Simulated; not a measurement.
Records of electronic-structure calculations.

**I(V) of V(110) + 4 layers W(110) / 4.0 Å vacuum / V(110)**

The cell holds 28 atoms: 24 V and 4 W. Cell: a = 2.621 Å, b = 2.621 Å, c = 74.711 Å, α = 90.0°, β = 90.0°, γ = 109.5°. It derives from V and W. Regions: left lead, 16 atoms (12 V and 4 W); right lead, 12 atoms (12 V). Vacuum lies along c.

* method: plane-wave DFT, PBE, PAW files; density and current solved under bias between two reservoirs (Landauer), atoms on ideal sites; PAW set soft_1 (and 1 further level or step)
* program: unnamed code
* settings of one run: cutoff 420 eV, 8×8×1 k-mesh, Fermi-Dirac occupations, smearing width 0.1 eV, lead face V(110), overlayer W(110), overlayer layers 4, gap 4 A, plane to plane, PAW set soft 1
* cost: 1 run, 58 min in all on 4 threads of Arm Neoverse V1, shared host (the runs of this entry)
* notes: This run has no spin polarisation, although V can carry a moment. The program’s warnings: xc potential rough in thin density. Spin-orbit coupling is left out, which matters for W.
* conductance at 0 V: 1.8e14 S/m²
* current density at -1 V: -8.89e13 A/m²
* current density at -0.5 V: -7.06e13 A/m²
* current density at 0.5 V: 8.08e13 A/m²
* current density at 1 V: 1.14e14 A/m²
* voltage drop at 1 V: 0.923 V

The junction passes 1.1e14 A/m² at 1 V and has a conductance of 1.8e14 S/m² at 0 V. With 0.15 G0 per surface cell the junction lies between tunnelling and contact.

[Hosts, paths, dates, database ids (printed as entryN), source tags and the programs' standing remarks are cut or masked in the printed files.]
